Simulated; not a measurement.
## Angle-resolved view of WS2 on MoS2

On which sheet do the band edges of WS2 on MoS2 lie? Spin–orbit coupling is left out of the bands unless a step names it.

Method: DFT, PBE, plane-wave PAW, default files, scalar-relativistic.

Report form: the programs' logs are mostly left out.

## 1. Set-up

The cell holds 6 atoms: 4 S, 1 W and 1 Mo. Cell: a = 3.159 Å, b = 3.159 Å, c = 23.362 Å, α = 90.0°, β = 90.0°, γ = 120.0°. It derives from WS2 and MoS2. How the cell was made: stack; lower: MoS2; upper: WS2; cells lower: 1; cells upper: 1; strain percent: 0.03. Regions: upper, 3 atoms (2 S and 1 W); lower, 3 atoms (2 S and 1 Mo). Vacuum lies along c.

## 2. Relaxation

Levels and vacuum steps follow bond lengths, so the atoms are relaxed first. A dipole correction cancels the field between unlike faces. A dispersion term is on, which sets the spacing of the sheets.

Input file input.yaml:

```yaml
crystal:
  lattice:
    - [3.159, 0.0, 0.0]
    - [-1.5795, 2.7357742506, 0.0]
    - [0.0, 0.0, 23.3615070246]
  atoms:
    - { symbol: S, position: [0.0, 0.0, 0.700361796] }
    - { symbol: W, position: [0.333333333, 0.666666666, 0.63255895] }
    - { symbol: S, position: [0.0, 0.0, 0.566365432] }
    - { symbol: S, position: [0.0, 0.0, 0.43152824] }
    - { symbol: Mo, position: [0.666666667, 0.333333333, 0.365451595] }
    - { symbol: S, position: [0.0, 0.0, 0.299638204] }
kpoints:
  mp_grid: { grid: [12, 12, 1] }
scf:
  occupations: { method: fermi_dirac, width: 0.02 }
  n_extra_bands: 8
hamiltonian:
  xc: pbe
  pseudopotentials: { kind: paw }
  dispersion: d3bj
output:
  forces: true
  write_potential: true
  volumetric_format: []
efield:
  axis: 3
  dipole_correction: true
relax:
  f_tol: 0.03
  max_steps: 45
```

Launch:

```
dft run input.yaml --threads 4 --pin off --max-ram 12288MiB --backend cpu --events-out ev --progress --plain --runs-dir out
```

The job ended after 11 s (4 threads of Arm Neoverse V2, shared host; peak memory 0.54 GiB; 40 s of CPU time).

Step by step:

```csv
step,energy less that of the first step (eV),largest force component (eV/Å)
1,0.0000,0.6185
2,-0.0566,0.1034
3,-0.0576,0.0242
```

The run keeps the 6 symmetry operations that it works with, so distortions that break them were not tested.

The atoms that moved most (Å):

```csv
atom,dx,dy,dz,length
S6,0.000,0.000,-0.219,0.219
W2,0.000,0.000,0.207,0.207
S1,0.000,0.000,0.200,0.200
Mo5,0.000,0.000,-0.193,0.193
S3,0.000,0.000,0.179,0.179
S4,0.000,0.000,-0.174,0.174
```

The relaxed structure:

```xyz
6
Lattice="3.1590 0.0000 0.0000 -1.5795 2.7358 0.0000 0.0000 0.0000 23.3615" Properties=species:S:1:pos:R:3
S     0.0000    0.0000   16.5615
W     0.0000    1.8238   14.9844
S     0.0000    0.0000   13.4098
S     0.0000    0.0000    9.9076
Mo    1.5795    0.9119    8.3449
S     0.0000    0.0000    6.7806
```

Numbers from this step:

```
free energy                                                         : -18956.3177 eV
Fermi energy                                                        : 3.843 eV
symmetry operations                                                 : 6
gap on the k-mesh                                                   : 1.392 eV
ionisation potential, upper face                                    : 5.553 eV
upper vacuum level less the lowest empty level (Kohn–Sham affinity) : 4.161 eV
ionisation potential, lower face                                    : 5.573 eV
```

The relaxation ends 9.6 meV an atom lower, with a largest force component of 0.024 eV/Å.

## 3. Effective bands

The two sheets share one cell, so nothing needs unfolding; each state is weighed by the sheet it lies on.

Input file input.yaml:

```yaml
crystal:
  lattice:
    - [3.159, 0.0, 0.0]
    - [-1.5795, 2.7357742506, 0.0]
    - [0.0, 0.0, 23.3615070246]
  atoms:
    - { symbol: S, position: [0.0, 0.0, 0.708923929] }
    - { symbol: W, position: [0.3333333333, 0.6666666667, 0.6414140735] }
    - { symbol: S, position: [0.0, 0.0, 0.5740120543] }
    - { symbol: S, position: [0.0, 0.0, 0.4241007294] }
    - { symbol: Mo, position: [0.6666666667, 0.3333333333, 0.3572059506] }
    - { symbol: S, position: [0.0, 0.0, 0.2902474802] }
kpoints:
  mp_grid: { grid: [12, 12, 1] }
scf:
  occupations: { method: fermi_dirac, width: 0.02 }
  n_extra_bands: 8
hamiltonian:
  xc: pbe
  pseudopotentials: { kind: paw }
output:
  forces: true
  write_potential: true
  volumetric_format: []
  efg: { contact_densities: true }
  dos:
    projected: true
    de: 0.05
    e_range: [-30, 12]
    method: { smearing: { sigma: 0.12, scheme: gaussian } }
  eigenstates:
    kpoints:
      - [-0.33333333, -0.33333333, 0.0]
      - [-0.36666667, -0.31666667, 0.0]
      - [-0.4, -0.3, 0.0]
      - [-0.43333333, -0.28333333, 0.0]
      - [-0.46666667, -0.26666667, 0.0]
      - [0.5, -0.25, 0.0]
      # [... 40 more points ...]
      - [-0.36666667, -0.36666667, 0.0]
      - [-0.35, -0.35, 0.0]
    e_range: [-6.0, 4.0]
    unfold:
      supercell_matrix: [[1, 1, 0], [-1, 0, 0], [0, 0, 1]]
      layers: { axis: 3, edges: [0.000609, 0.49906, 0.998562] }
efield:
  axis: 3
  dipole_correction: true
```

It took 13 s on 4 threads; peak memory 0.66 GiB; 48 s of CPU time.

This step gave:

```yaml
free_energy: -18954.1959 eV
zero_of_energy: valence-band maximum
share_of_occupied_states_in_no_projected_shell: 0.0118 of the occupied states in the window
ionisation_potential_lower_face: 5.572 eV
```

A(k,E), total over k along the path and E. Zero: valence-band maximum.

Ten even steps from '_' (0.1 eV⁻¹) to '@' (9.2 eV⁻¹), each cell a mean:
```
::::----::::------++%%@@@@@@%%**==--::::----::::::----::::::
__..::--------==++****======++**++====--::::::::::......____
......::::::--====--..______..::----------::::::............
::::......::::::..______________..........____________....::
..________________________________________________________..
____________________________________________________________
____________________________________________________________
______________________......________________________________
::::______________..::......::..______________________..::::
..::::..______..::::::::::::::::::..____________..::::--::..
____..::--::::--::....______....::--..____..::----::..______
________..--==--::::::......::::::::----==++++==::__________
______..::::::::::::--++**++--::::::--++++--::..--..________
____..::::..........--==++====--::--++==--::::..::--....____
::::::..__::------==--::::::::--++==::::::::::::::----::::::
::....__::::....==++++++++++++++----::..__..........--..::::
::..__::::____::----++******++--....::--::..________::::..::
----====::..----------......::----..__..::--------::--++==--
::--++====--------::__________::----..____........::::::--::
------::::--==::::______________::--==::..............::----
--::....::==::::__________________..::==----------::::::----
::..____--::..______________________..::----......______..::
```
Columns: k along the path (Å⁻¹) from 0 to 3.14; rows upwards: E (eV) from -5.01 to 2.84.

A(k,E), top over k along the path and E. Zero: valence-band maximum.

Ten even steps from '0' (0.05 eV⁻¹) to '9' (4.68 eV⁻¹), each cell a mean:
```
001113556799999863235533332000
012321234431112445553100002210
231112222100000122110000000132
210001110000000000000000000012
000000000000000000000000000000
000000000000000000000000000000
000000000000000000000000000000
000000000001110000000000000000
321000000221112200000000000123
013100012211111221000000123210
000233332100000112200122321000
000012322221112211334555100000
000122222235663222245322200000
001221111133434324542211231100
122101333422122364222222243221
221013114555555433210111122122
110120022346665311232100002111
333421233331113321012333222543
235433332200000222100111122332
333222312100000022310000011123
332234231000000003343322233333
100033210000000000234211110011
```
Columns: k along the path (Å⁻¹) from 0 to 3.14; rows upwards: E (eV) from -5.01 to 2.84.

A(k,E), bottom over k along the path and E. Zero: valence-band maximum.

Ten even steps from '0' (0.05 eV⁻¹) to '9' (4.64 eV⁻¹), each cell a mean:
```
345542111379997422311111233333
111345555787778864212333321001
001222345521112445565433333100
222223332100000012221111011322
210001100000000000000000000012
000000000000000000000000000000
000000000000000000000000000000
000000000000100000000000000000
210000000111111100000000000012
232000002222222221000000112322
001322233210001123100133321000
000124432221112222334554200000
000122221224543222354311310000
012211111135654213543222242100
222112333432223454212222233222
210022114554445533210011113122
211220023356665321232100001312
345422333431112431012333323543
345444443200000144200111111133
343234531000000013542211112233
320013100000000000243233322223
310021000000000000013311100013
```
Columns: k along the path (Å⁻¹) from 0 to 3.14; rows upwards: E (eV) from -5.01 to 2.84.

Peaks of A(k,E) at the labelled points: for each region the eleven nearest the zero at most, each over 6 % of that point's highest, and the highest may be left out; weight and spread sum the levels within three half widths or 0.3 eV, so near peaks share levels. Peaks of the spectral function, the first 40 of 63 rows:

```csv
point,weight on,E (eV),A (1/eV),weight near the peak,rms spread of levels (eV)
K,total,-3.85,3.189,3,0.299
K,total,-3.37,3.831,2,0.08
K,total,-2.75,2.766,2,0.2
K,total,-2.35,2.579,2,0.2
K,total,-0.33,2.911,2,0.113
K,total,-0.17,2.913,2,0.113
K,total,1.39,2.512,2,0.197
K,total,1.77,2.547,2,0.197
K,total,2.69,2.625,2,0.228
K,top,-4.67,2.294,1.002,0.03
K,top,-4.15,1.845,1.006,0.149
K,top,-3.85,1.306,2.001,0.331
K,top,-3.43,2.365,1.324,0.178
K,top,-2.75,1.388,0.996,0.199
K,top,-2.35,1.219,0.996,0.199
K,top,-0.13,2.154,1,0.006
K,top,1.79,2.177,1,0.006
K,bottom,-4.47,2.534,1.326,0.136
K,bottom,-4.19,1.495,1.994,0.284
K,bottom,-3.85,1.883,0.999,0.15
K,bottom,-3.27,2.395,1,0.008
K,bottom,-2.75,1.378,1.004,0.199
K,bottom,-2.35,1.36,1.004,0.199
K,bottom,-0.37,2.168,1,0.007
K,bottom,1.39,2.193,1,0.001
K,bottom,2.67,2.29,0.991,0
Γ,total,-2.95,9.108,5,0.122
Γ,total,-1.81,8.873,5,0.076
Γ,total,-0.53,2.508,1,0
Γ,total,-0.01,2.43,1,0
Γ,total,2.79,10.36,8,0.173
Γ,top,-2.95,4.579,2.584,0.127
Γ,top,-1.71,4.705,2.416,0.073
Γ,top,-0.53,0.996,0.367,0
Γ,top,-0.01,1.47,0.631,0
Γ,bottom,-2.95,4.528,2.416,0.115
Γ,bottom,-1.85,5.432,2.584,0.029
Γ,bottom,-0.53,1.512,0.633,0
Γ,bottom,-0.01,0.961,0.369,0
Γ,bottom,2.49,5.478,4,0.127
```

The DOS has structure finer than the step of the table below, so its rows give means over 1 eV, whole bins alone (the curve runs from -16.7 to 2.56 eV). Peaks (eV: height): total -12.5: 9.19, -5.7: 6.38, -3.5: 9.88, -2.0: 7.04; S 3p -5.4: 3.86, -4.2: 3.75, -3.5: 6.33, -1.9: 5.16; Mo 4d -3.5: 1.83, -1.1: 1.91, 2.0: 3.08, 2.3: 2.97; S 3s -12.5: 7.37; W 5d -5.8: 1.13, -4.5: 1.10, -3.5: 1.35, -1.0: 1.70.

* holds the states left over by the projection beside any projected weight of its own, shared among the starred shells. The DOS by E, zero at the valence-band maximum; means over each step; 7 of 9 lines; values in states/eV/cell:

```csv
E (eV),total,S 3p,Mo 4d,S 3s,W 5d,W 6s,Mo 5p*
-16,0,0,0,0,0,0,0
-15,0.248,0.00789,8.7e-5,0.143,0.00112,0.0821,3.8e-5
-14,1.09,0.0485,0.00817,0.699,0.0155,0.143,0.00363
-13,5.09,0.155,0.232,4.11,0.327,0.0851,0.0259
-12,1.57,0.0227,0.182,1.25,0.0912,0.00122,0.00643
-11,0,0,0,0,0,0,0
-10,0,0,0,0,0,0,0
-9,0,0,0,0,0,0,0
-8,0,0,0,0,0,0,0
-7,0.221,0.136,9.3e-4,0.0126,0.0449,0.0223,0.00164
-6,3.63,2.17,0.487,0.110,0.612,0.125,0.0295
-5,3.87,2.45,0.553,0.182,0.521,0.0679,0.0341
-4,5.58,3.45,0.903,0.279,0.724,0.0392,0.0549
-3,4.24,2.57,0.818,0.0559,0.701,0.00832,0.0425
-2,5.61,4.06,0.663,0.138,0.606,0.00871,0.0590
-1,4.29,1.81,1.22,0.0620,1.06,0.0233,0.0551
0,0.557,0.160,0.124,0.0104,0.249,0.00264,0.00565
1,0.108,0.0330,0.0625,0.00113,0.00507,5.0e-5,0.00195
2,5.43,1.78,2.33,0.0778,0.983,0.0273,0.0972
```

This run's widths, added to any smearing of the DOS itself: Gaussian 0.6 eV, Lorentzian 0.2 eV. Table of intensity by binding energy, zero at the valence-band maximum; values in % of the maximum within 13 eV:

```csv
binding energy (eV),21.2 eV,100 eV,400 eV,1486.7 eV,9251.7 eV
-1.0,2.08,1.34,1.04,1.16,0.689
-0.5,4.90,2.65,2.12,2.73,1.66
0.0,22.1,9.74,8.07,12.3,7.71
0.5,67.0,30.0,25.1,37.8,23.2
1.0,96.2,52.3,42.3,53.9,31.9
1.5,75.3,67.6,49.2,39.1,20.5
2.0,91.2,94.6,66.8,45.9,23.1
2.5,91.5,83.3,59.9,47.3,24.7
3.0,81.1,65.5,48.3,42.5,22.8
3.5,99.0,83.1,61.3,52.4,28.3
4.0,80.5,71.9,54.0,45.3,26.4
4.5,83.8,80.4,59.3,48.1,29.5
5.0,61.8,59.1,43.7,34.6,20.1
5.5,72.1,60.7,46.4,40.1,22.9
6.0,67.6,58.8,42.9,36.5,22.7
6.5,31.7,31.4,21.9,16.9,11.1
7.0,8.16,8.39,5.85,4.43,2.93
7.5,2.38,2.37,1.75,1.43,0.945
8.0,1.38,1.43,1.09,0.931,0.640
8.5,0.961,1.09,0.860,0.754,0.551
9.0,0.725,0.939,0.770,0.693,0.542
9.5,0.574,0.899,0.769,0.712,0.596
10.0,0.468,0.962,0.860,0.817,0.730
10.5,0.391,1.17,1.10,1.07,1.01
11.0,0.332,1.71,1.67,1.67,1.64
11.5,-,3.56,3.63,3.80,3.91
12.0,-,19.4,20.5,22.4,23.7
12.5,-,83.4,84.7,87.4,88.5
13.0,-,87.2,86.5,83.5,83.5
13.5,-,40.3,39.8,36.9,38.8
14.0,-,19.4,19.3,18.0,21.0
14.5,-,13.1,13.0,11.7,14.0
15.0,-,6.31,6.15,5.30,6.15
15.5,-,1.64,1.59,1.43,1.57
16.0,-,0.762,0.735,0.684,0.715
16.5,-,0.523,0.500,0.469,0.478
```

Maxima picked by a test of local sharpness, so broad peaks and shoulders can be missing; peaks within 0.45 eV of a curve's cut are left out. Valence peaks, by row:

```csv
photon energy (eV),binding energy (eV),height (% of the maximum within 13 eV),main shell,its share (%)
21.2,5.71,77.79,W 5d,57.32
21.2,4.51,84.17,W 5d,54.86
21.2,3.56,100,W 5d,56
21.2,2.26,97.74,W 5d,49.56
21.2,0.9602,96.99,W 5d,74.11
100,12.76,100,S 3s,91.08
100,5.76,64.89,S 3p,80.17
100,4.51,80.87,S 3p,77.71
100,3.61,85.04,S 3p,82.52
100,2.16,97.64,S 3p,86.42
400,12.76,100,S 3s,91.58
400,5.71,48.81,S 3p,70.35
400,4.51,59.59,S 3p,68.25
400,3.61,62.64,S 3p,73
400,2.16,69,S 3p,78.64
1487,12.71,100,S 3s,82.53
1487,5.71,42.71,W 5d,56.48
1487,4.46,48.34,W 5d,51.59
1487,3.56,53.02,W 5d,57.14
1487,2.26,49.82,W 5d,52.61
1487,0.9602,54.52,W 5d,71.31
9252,12.71,100,S 3s,87.44
9252,5.76,25.3,W 5d,66.2
9252,4.46,29.73,W 5d,58.12
9252,3.61,28.72,W 5d,72.35
9252,2.31,25.63,W 5d,71.56
9252,0.9102,32.53,W 5d,83.62
```

From the valence-band maximum. Planar mean, electrostatic potential against z:

```csv
z (Å),"planar mean, electrostatic potential (eV)"
0.0,5.56
0.5,5.57
1.0,5.57
1.5,5.57
2.0,5.57
2.5,5.57
3.0,5.57
3.5,5.57
4.0,5.56
4.5,5.53
5.0,5.38
5.5,4.64
6.0,1.00
6.5,-6.69
7.0,-8.23
7.5,-6.88
8.0,-15.3
8.5,-18.1
9.0,-9.03
9.5,-7.67
10.0,-7.83
10.5,-2.30
11.0,3.79
11.5,5.02
12.0,4.81
12.5,2.46
13.0,-5.35
13.5,-8.25
14.0,-6.97
14.5,-12.4
15.0,-17.8
15.5,-11.8
16.0,-7.09
16.5,-8.24
17.0,-4.84
17.5,2.82
18.0,4.99
18.5,5.43
19.0,5.53
19.5,5.55
20.0,5.55
20.5,5.55
21.0,5.55
21.5,5.55
22.0,5.55
22.5,5.56
23.0,5.56
```

The intensity has structure finer than the step of the table below, so its rows give means over 1 eV, whole bins alone (the curve runs from -16.7 to 1.46 eV). Peaks (eV: height): S K-beta -2.1: 100.0; S K-beta, E along x -3.5: 97.1; S K-beta, E along y -3.5: 97.1; S K-beta, E along z -4.2: 104, -1.9: 125; S L2,3 -12.7: 99.7.

Shapes are the site's partial DOS without matrix elements, which overweights lines from ligand s bands. Intensity against emission energy less the core level's binding energy, zero at the valence-band maximum; means over each step; values in % of the unpolarised maximum:

```csv
emission energy less the core level's binding energy (eV),S K-beta,"S K-beta, E along x","S K-beta, E along y","S K-beta, E along z","S L2,3",W L-beta5,Mo L-beta2
-16,0.446,0.418,0.418,0.502,0.245,10.5,2.84
-15,0.879,0.756,0.756,1.13,4.27,13.9,4.64
-14,2.06,1.86,1.86,2.47,19.7,18.2,9.50
-13,3.58,3.29,3.29,4.15,77.8,22.0,18.7
-12,2.11,1.86,1.86,2.60,36.1,23.5,18.0
-11,1.23,1.20,1.20,1.29,0.759,23.7,9.97
-10,1.50,1.51,1.51,1.47,0.172,25.5,7.68
-9,2.26,2.32,2.32,2.13,0.0940,30.6,8.87
-8,4.33,4.58,4.58,3.83,0.0722,39.9,13.4
-7,15.8,17.5,17.5,12.5,0.507,54.1,26.3
-6,54.8,61.0,61.0,42.4,2.29,70.7,54.9
-5,74.9,75.2,75.2,74.4,4.34,85.6,77.9
-4,89.2,85.5,85.5,96.6,5.58,95.7,93.4
-3,88.7,91.4,91.4,83.3,1.96,99.7,99.3
-2,94.9,83.4,83.4,118,2.71,96.8,95.8
-1,55.6,46.0,46.0,74.9,1.42,86.5,87.9
0,16.4,13.4,13.4,22.3,0.344,69.3,52.1
```

Sums over each group's atoms; left-over states aren't shared out by site. Site centres, by row:

```csv
group,element,shell,occupied states,centre of occupied part (eV),centre up to the window's top (eV)
upper,S,3s,3.545,-11.87,-11.78
upper,S,3p,8.565,-3.633,-3.17
upper,W,6s,0.6088,-9.52,-8.937
upper,W,5d,4.947,-3.907,-2.643
lower,S,3s,3.513,-11.81,-11.53
lower,S,3p,8.477,-3.487,-2.703
lower,Mo,5s,0.5182,-9.908,-8.858
lower,Mo,4d,5.186,-3.79,-1.817
```

Recipe: projected DOS times atomic cross section and asymmetry factor (unpolarised light, 90° from the beam), occupied states only, Fermi edge at 300 K, a Lorentzian width of 0.2 eV growing by 0 eV per eV of binding energy, and a resolution of 0.6 eV. Each atom is damped by exp[−depth/(λ cos θ)], θ = 75° from the normal, λ from the universal curve. Curves are cut 10 eV under the photon energy, above any shell that the free atom's threshold puts out of reach, or at the lower edge of the window: 11.2 eV at 21.2 eV, 16.8 eV at 100 eV, 16.8 eV at 400 eV, 16.8 eV at 1486.7 eV and 16.8 eV at 9251.7 eV. A star in tables and legends marks shells that hold the states left over by the projection (1.2 % of the filled ones), a stand-in for orbitals that the files don't project on. Matrix elements of the solid and inelastic losses aren't modelled, nor non-dipole terms, which matter above 3 keV.

How the area divides among the shells (%):

```csv
shell,21.2 eV,100 eV,400 eV,1486.7 eV,9251.7 eV
S 3s,0.0,25.5,31.8,31.4,45.7
S 3p,37.0,61.5,49.7,16.8,3.9
W 6s,0.0,0.2,0.6,1.0,4.4
W 5d,58.3,12.7,13.4,43.0,41.1
Mo 4d,4.5,0.0,4.4,7.4,2.8
```

Cross sections used, in Mb an electron:

```csv
shell,21.2 eV,100 eV,400 eV,1486.7 eV,9251.7 eV
S 3s,-,0.12,0.013,9.8e-4,1.0e-5
S 3p,1.1,0.13,0.0092,2.5e-4,5.0e-7
W 6s,0.033,0.0091,0.0018,2.4e-4,9.4e-6
W 5d,5.5,0.074,0.0069,0.0015,1.2e-5
Mo 4d,5.0,0.021,0.020,8.4e-4,1.5e-6
```

(Part 1 of 2 ends here.)

[Logs are printed without paths, hosts, clocks, repeated set-up lines and the standing remarks that a program may print on its own settings, such as how far it seeks lower states.]

[Hosts, paths, dates, database ids (printed as entryN), source tags and the programs' standing remarks are cut or masked in the printed files.]

[Maps of the electrostatic potential energy from the program leave out the sawtooth potential of an applied field or a dipole correction, so their vacuum need not be flat; work functions include it.]
